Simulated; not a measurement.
# RbTlF2 (invented, alpha-NaFeO2 type): hot electrons and the phonons, part 4 of 4

How does electronic heating change the bonding of RbTlF2 (invented, alpha-NaFeO2 type)? The cell was relaxed beforehand at this level; its volume lies 1.9 % over that of the starting entry.

DFT PBE, scalar-relativistic, plane waves, PAW.

So far. Step 7 (Ground state, smearing width 0.7 eV, width 0.7 eV): Against step 5 (now smearing width 0.7 eV and width 0.7 eV), the free energy moves by -34.8 meV an atom, the gap on the ground-state mesh goes from 3.61 to 3.64 eV, the pressure goes from 0.00 to 0.34 GPa and the direct gap on the ground-state mesh goes from 4.02 eV to 4.07 eV. The relaxed cell has a = 4.035, c = 19.871 Å (conventional setting).

## 10. Dispersion with thermal carriers, carrier screening no (continued)

The modes has structure finer than the step of the table below, so its rows give means over 10 cm⁻¹, whole bins alone (the curve runs from -31.1 to 257 cm⁻¹). Peaks (cm⁻¹: height): F 110.2: 0.116, 131.9: 0.136; Rb 46.8: 0.0312, 79.4: 0.0617, 102.9: 0.0317; Tl 19.6: 0.0798, 32.3: 0.0736, 41.4: 0.0536, 74.0: 0.0159.

Phonopy on the run's constants, 17x17x17 mesh, Gaussian sigma 2.1 cm⁻¹. The modes by wavenumber; means over each step; values in 1/cm⁻¹/cell:

```
wavenumber (cm⁻¹)        F       Rb       Tl
              -20   2.8e-4   3.1e-4   9.2e-4
              -10   6.0e-4   7.4e-4  0.00253
                0   3.1e-4   4.3e-4  0.00169
               10  0.00158  0.00292   0.0241
               20  0.00392  0.00799   0.0743
               30   0.0045  0.00927   0.0653
               40  0.00613   0.0189   0.0499
               50  0.00832   0.0294   0.0369
               60  0.00577   0.0255  0.00907
               70  0.00802   0.0395  0.00905
               80   0.0107   0.0542   0.0136
               90   0.0130   0.0331  0.00574
              100   0.0473   0.0272  0.00254
              110   0.0998   0.0221   9.9e-4
              120   0.0679  0.00872   4.7e-4
              130    0.115   0.0116   5.3e-4
              140   0.0471  0.00323   2.4e-4
              150   0.0178   2.5e-4   2.0e-4
              160   0.0128   1.7e-4   1.2e-4
              170   0.0146   2.1e-4   1.2e-4
              180   0.0191   3.0e-4   1.5e-4
              190   0.0237   5.0e-4   2.1e-4
              200   0.0231   7.5e-4   2.4e-4
              210   0.0228   9.0e-4   2.9e-4
              220   0.0168   9.1e-4   3.7e-4
              230  0.00806   7.3e-4   2.7e-4
              240  0.00104   1.2e-4   3.9e-5
              250   5.0e-7        0        0
```

The reflectivity has structure finer than the step of the table below, so its rows give means over 10 cm⁻¹, whole bins alone (the curve runs from 5 to 406 cm⁻¹). Peaks (cm⁻¹: height): E along x 26.5: 0.927, 150.4: 0.968; E along z 96.6: 0.652, 155.8: 0.967.

Lorentz oscillators from the run's modes, damping 2 % of each frequency (typed, at least 3 cm⁻¹). Reflectivity against wavenumber; means over each step:

```
wavenumber (cm⁻¹)  E along x  E along z
               10      0.686      0.328
               20      0.871      0.332
               30      0.911      0.339
               40      0.636      0.350
               50      0.135      0.367
               60      0.255      0.388
               70      0.333      0.420
               80      0.400      0.469
               90      0.478      0.565
              100      0.603      0.596
              110      0.861      0.843
              120      0.956      0.955
              130      0.965      0.964
              140      0.967      0.967
              150      0.968      0.967
              160      0.966      0.966
              170      0.964      0.964
              180      0.960      0.961
              190      0.954      0.955
              200      0.945      0.948
              210      0.931      0.936
              220      0.904      0.915
              230      0.819      0.865
              240      0.349      0.545
              250     0.0695      0.120
              260     0.0192     0.0367
              270    0.00418     0.0114
              280     3.4e-4    0.00248
              290     6.8e-4     1.5e-4
              300    0.00302     5.5e-4
              310    0.00621    0.00236
              320    0.00935    0.00461
              330     0.0127    0.00713
              340     0.0156    0.00990
              350     0.0187     0.0124
              360     0.0215     0.0147
              370     0.0243     0.0170
              380     0.0265     0.0191
              390     0.0287     0.0212
              400     0.0311     0.0231
```

## 11. Dispersion with thermal carriers, carrier screening yes

input.yaml reads:

```yaml
crystal:
  lattice:
    - [2.0174741697, 1.1647892549, 6.623657364]
    - [-2.0174741697, 1.1647892549, 6.623657364]
    - [0.0, -2.3295785099, 6.623657364]
  atoms:
    - { symbol: Rb, position: [1.0, 0.0, 0.0] }
    - { symbol: Tl, position: [0.5, 0.5, 0.5] }
    - { symbol: F, position: [0.2500922302, 0.2500922302, 0.2500922302] }
    - { symbol: F, position: [0.7499077698, 0.7499077698, 0.7499077698] }
kpoints:
  mp_grid: { grid: [12, 12, 12] }
hamiltonian:
  xc: pbe
scf:
  occupations: { method: fermi_dirac, width: 0.45 }
  n_extra_bands: 10
output:
  eigenvalues: true
phonons:
  method: dfpt
  qmesh: [2, 2, 2]
  temperatures: { t_max: 1000, t_step: 50 }
  qpath:
    path:
      - [[0.0, 0.0, 0.0], [0.5, 0.5, 0.5], [0.81271718, 0.18728282, 0.5]]
      - [[0.5, -0.18728282, 0.18728282], [0.5, 0.0, 0.0], [0.0, 0.0, 0.0], [0.34364141, -0.34364141, 0.0]]
      - [[0.65635859, 0.0, 0.34364141], [0.5, 0.0, 0.5], [0.0, 0.0, 0.0]]
    npoints: 10
  carrier_screening: true
```

Launch:

```sh
dft run input.yaml --threads 4 --pin off --max-ram 8192MiB --backend cpu --events-out ev --progress --plain --runs-dir out
```

Numbers of over 12 decimals in the logs are rounded to 6 here.

What it wrote:

```text
[...]
Crystal: 4 atoms, lattice volume = 93.391 Å³
Basis set: ecut = 420 eV, 1853 PW (Γ), exchange–correlation on 96×96×96 points (8 copies of the dense FFT grid, shifted against one another)
Bands: 28, of which v1, the nominal top of the filled ones, is band 18 counted from 1 (17 counted from 0)
Symmetry: 12 space group operations
k-points: 189 of 1728
[...]
108.85      2             9.7867
        132.58      2             0.0000
        222.69      1             0.0000
        240.13      1             5.3899
  the carriers of the deck's filling screen more than half of the dipole–dipole term, in a medium of the cell's mean ε∞, within 2.03e-1 Å⁻¹ of Γ, 1.49e-1 of the lattice's Debye wave vector; it is laid as they screen it
--- Phonons (arbitrary-q DFPT): 4 irreducible q on the 2×2×2 mesh ---
[...]
interpolated dispersion: 74 rows × 12 modes
[...]
[key lines of the parts left out:]
SCF converged after 10 iterations
Free energy (F): -16331.405163 eV
Fermi energy:    5.540919 eV
```

It took 26 min on 4 threads of Arm Neoverse V1, shared host; peak memory 4.7 GiB; 1.7 h of CPU time.

This step gave:

```
zero point energy : 0.07068 eV/cell
share imaginary   : 0.0224
highest frequency : 231.1 cm⁻¹
mean frequency    : 96.1 cm⁻¹
```

Between step 10 and this run (with carrier screening) the value for the highest frequency moves from 240 cm⁻¹ to 231 cm⁻¹ (-4 %).

## 12. Results

| Quantity | Value |
| --- | --- |
| Fermi-Dirac width x as an electron temperature (eV), first and last | 0.05 and 0.7 |
| electron temperature (K), first and last | 580 and 8123 |
| pressure change (GPa), first and last | 0 and 0.34 |
| gap between the band sets (eV), first and last | 3.606 and 3.641 |
| Fermi level - valence top (eV), first and last | 1.902 and 2.296 |
| largest force component (eV/Å), first and last | 1.00e-4 and 0.0633 |
| highest Γ mode (cm⁻¹), first and last | 226.2 and 205.9 |
| lowest optical Γ mode (cm⁻¹), first and last | 18.3 and 23.5 |

**Reading.** With a Fermi–Dirac width of 0.7 eV the highest zone-centre frequency falls by 9.0 %. The highest zone-centre frequency goes from 226 to 206 cm⁻¹ at the last point. At the last point the carriers raise the mean pressure on the clamped cell by 0.3 GPa. Frequencies are ranked by size, not followed by pattern, so where modes cross a single mode can soften far more than these figures show. In the members of the series only the zone centre was solved for the phonons. The ions stay cold while the electrons are hot. Spin–orbit coupling is left out, which can shift and split bands of the heavier elements. The structure was built on a prototype and is not known to exist; its stability against other structures was not tested.

[Launcher and loader lines and one remark on files are left out of these logs.]

[Logs are printed without paths, hosts, clocks, repeated set-up lines and the standing remarks that a program may print on its own settings, such as how far it seeks lower states.]

[Hosts, paths, dates, database ids (printed as entryN), source tags and the programs' standing remarks are cut or masked in the printed files.]
